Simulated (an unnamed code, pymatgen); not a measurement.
# Simulating diffraction from BaBe3C

Wanted: positions, intensities and indices of the lines of BaBe3C. A made-up structure: cell and coordinates come from a PBE relaxation of a made-up starting structure.

Library: pymatgen 2026.9.24; kinematic powder X-ray diffraction, neutral independent atoms without anomalous dispersion, Lorentz-polarisation factor of an unpolarised beam without monochromator. For the neutron runs: kinematic powder neutron diffraction, constant wavelength, bound coherent scattering lengths of natural elements, Lorentz factor 1/(sin² θ cos θ), nuclear scattering alone.

## Run 1: X-rays of λ = 0.7293 Å

run.py:

```python
from pymatgen.analysis.diffraction.xrd import XRDCalculator
from pymatgen.core import Lattice, Structure

s = Structure.from_spacegroup(
    "Pm-3m", Lattice.cubic(4.04696),
    ["Ba", "C", "Be"],
    [[0, 0, 0],
     [0.5, 0.5, 0.5],
     [0.5, 0.5, 0]], tol=1e-3)
print(s.composition.formula, "|", len(s), "sites | density %.3f g/cm^3" % s.density)
calc = XRDCalculator(wavelength=0.7293)
pat = calc.get_pattern(s, two_theta_range=(1, 50))
rows = sorted(zip(pat.y, pat.x, pat.d_hkls, pat.hkls), key=lambda r: -r[0])[:25]
print("the strongest lines\n     I   2theta       d  hkl")
for i, tt, d, hkls in rows:
    print("%6.1f %8.3f %7.4f  " % (i, tt, d) + " ".join("(" + " ".join(map(str, h["hkl"])) + ")x%d" % h["multiplicity"] for h in hkls))
```

```console
$ python run.py
```

```text
Ba1 Be3 C1 | 5 sites | density 4.419 g/cm^3
the strongest lines
     I   2theta       d  hkl
 100.0   14.642  2.8616  (1 1 0)x12
  78.2   10.339  4.0470  (1 0 0)x6
  42.7   25.502  1.6522  (2 1 1)x24
  42.2   23.247  1.8099  (2 1 0)x24
  40.7   17.957  2.3365  (1 1 1)x8
  26.6   20.764  2.0235  (2 0 0)x6
  22.4   31.366  1.3490  (3 0 0)x6 (2 2 1)x24
  21.7   39.406  1.0816  (3 2 1)x48
  19.3   33.110  1.2798  (3 1 0)x24
  19.0   29.530  1.4308  (2 2 0)x12
  18.8   34.776  1.2202  (3 1 1)x24
  12.0   43.618  0.9815  (4 1 0)x24 (3 2 2)x24
  10.3   44.950  0.9539  (3 3 0)x12 (4 1 1)x24
   9.8   37.916  1.1224  (3 2 0)x24
   8.0   48.776  0.8831  (4 2 1)x48
   7.8   47.527  0.9049  (4 2 0)x24
   7.0   46.252  0.9284  (3 3 1)x24
   6.6   36.375  1.1683  (2 2 2)x8
   3.0   42.252  1.0117  (4 0 0)x6
```

It took 1.5 s on 4 threads of Arm Neoverse V1, with other jobs on the host, peak memory 0.16 GiB.

19 lines are printed; the strongest is 110 at 14.64° (d = 2.862 Å).

## Run 2: neutrons of λ = 2.0775 Å

run.py:

```python
from pymatgen.analysis.diffraction.neutron import NDCalculator
from pymatgen.core import Lattice, Structure

s = Structure.from_spacegroup(
    "Pm-3m", Lattice.cubic(4.04696),
    ["Ba", "C", "Be"],
    [[0, 0, 0],
     [0.5, 0.5, 0.5],
     [0.5, 0.5, 0]], tol=1e-3)
print(s.composition.formula, "|", len(s), "sites | density %.3f g/cm^3" % s.density)
calc = NDCalculator(wavelength=2.0775, debye_waller_factors={"Ba": 0.65, "C": 0.84, "Be": 0.97})
pat = calc.get_pattern(s, two_theta_range=(5, 80))
print("2theta      d       I   hkl x multiplicity")
for tt, d, i, hkls in zip(pat.x, pat.d_hkls, pat.y, pat.hkls):
    if i >= 2:
        print("%7.3f %7.4f %7.2f  " % (tt, d, i) + " ".join("(" + " ".join(map(str, h["hkl"])) + ")x%d" % h["multiplicity"] for h in hkls))
```

```console
$ python run.py
```

```text
Ba1 Be3 C1 | 5 sites | density 4.419 g/cm^3
2theta      d       I   hkl x multiplicity
 29.746  4.0470   27.35  (1 0 0)x6
 42.568  2.8616    5.04  (1 1 0)x12
 52.792  2.3365   67.32  (1 1 1)x8
 61.774  2.0235  100.00  (2 0 0)x6
 70.051  1.8099   22.71  (2 1 0)x24
 77.912  1.6522    3.86  (2 1 1)x24
```

Time and hardware: 1.4 s on 4 threads of Arm Neoverse V1, with other jobs on the host, peak memory 0.16 GiB.

6 lines are printed; the strongest is 200 at 61.77° (d = 2.023 Å).

## Run 3: X-rays of λ = 0.4592 Å

run.py:

```python
from pymatgen.analysis.diffraction.xrd import XRDCalculator
from pymatgen.core import Lattice, Structure

s = Structure.from_spacegroup(
    "Pm-3m", Lattice.cubic(4.04696),
    ["Ba", "C", "Be"],
    [[0, 0, 0],
     [0.5, 0.5, 0.5],
     [0.5, 0.5, 0]], tol=1e-3)
print(s.composition.formula, "|", len(s), "sites | density %.3f g/cm^3" % s.density)
calc = XRDCalculator(wavelength=0.4592)
pat = calc.get_pattern(s, two_theta_range=(2, 35))
from math import pi
print("  2theta        Q        d        I  hkl")
for tt, d, i, hkls in zip(pat.x, pat.d_hkls, pat.y, pat.hkls):
    if i >= 0.5:
        print(f"{tt:8.3f} {2 * pi / d:8.4f} {d:8.4f} {i:8.2f}  " + " ".join("(" + " ".join(map(str, h["hkl"])) + ")x%d" % h["multiplicity"] for h in hkls))
```

```console
$ python run.py
```

```text
Ba1 Be3 C1 | 5 sites | density 4.419 g/cm^3
  2theta        Q        d        I  hkl
   6.505   1.5526   4.0470    77.62  (1 0 0)x6
   9.204   2.1957   2.8616   100.00  (1 1 0)x12
  11.279   2.6891   2.3365    41.04  (1 1 1)x8
  13.031   3.1051   2.0235    26.95  (2 0 0)x6
  14.576   3.4717   1.8099    43.12  (2 1 0)x24
  15.976   3.8030   1.6522    43.97  (2 1 1)x24
  18.468   4.3913   1.4308    19.81  (2 2 0)x12
  19.599   4.6577   1.3490    23.53  (3 0 0)x6 (2 2 1)x24
  20.671   4.9097   1.2798    20.41  (3 1 0)x24
  21.691   5.1493   1.2202    19.99  (3 1 1)x24
  22.668   5.3783   1.1683     7.09  (2 2 2)x8
  23.607   5.5979   1.1224    10.55  (3 2 0)x24
  24.512   5.8092   1.0816    23.61  (3 2 1)x48
  26.233   6.2103   1.0117     3.27  (4 0 0)x6
  27.056   6.4014   0.9815    13.28  (4 1 0)x24 (3 2 2)x24
  27.856   6.5870   0.9539    11.45  (3 3 0)x12 (4 1 1)x24
  28.635   6.7675   0.9284     7.85  (3 3 1)x24
  29.396   6.9433   0.9049     8.77  (4 2 0)x24
  30.139   7.1148   0.8831     9.07  (4 2 1)x48
  30.865   7.2822   0.8628     5.33  (3 3 2)x24
  32.274   7.6060   0.8261     6.27  (4 2 2)x24
  32.959   7.7628   0.8094     4.14  (5 0 0)x6 (4 3 0)x24
  33.631   7.9166   0.7937    11.85  (5 1 0)x24 (4 3 1)x48
  34.291   8.0674   0.7788     5.46  (3 3 3)x8 (5 1 1)x24
```

It took 1.4 s on 4 threads of Arm Neoverse V1 (shared host), peak memory 0.18 GiB.

24 lines are printed; the strongest is 110 at 9.20° (d = 2.862 Å).

**Reading.** The cell of run 1 is cubic, Pm-3m. In the true structure no condition holds for general hkl: the lattice is primitive. The space group sets no further condition on zones or rows. Absences alone leave P23, Pm-3, P432, P-43m and Pm-3m; intensities must choose among them.

[Logs are printed without paths, hosts, clocks, repeated set-up lines and the standing remarks that a program may print on its own settings, such as how far it seeks lower states.]

[A formula made up here can match a known compound.]
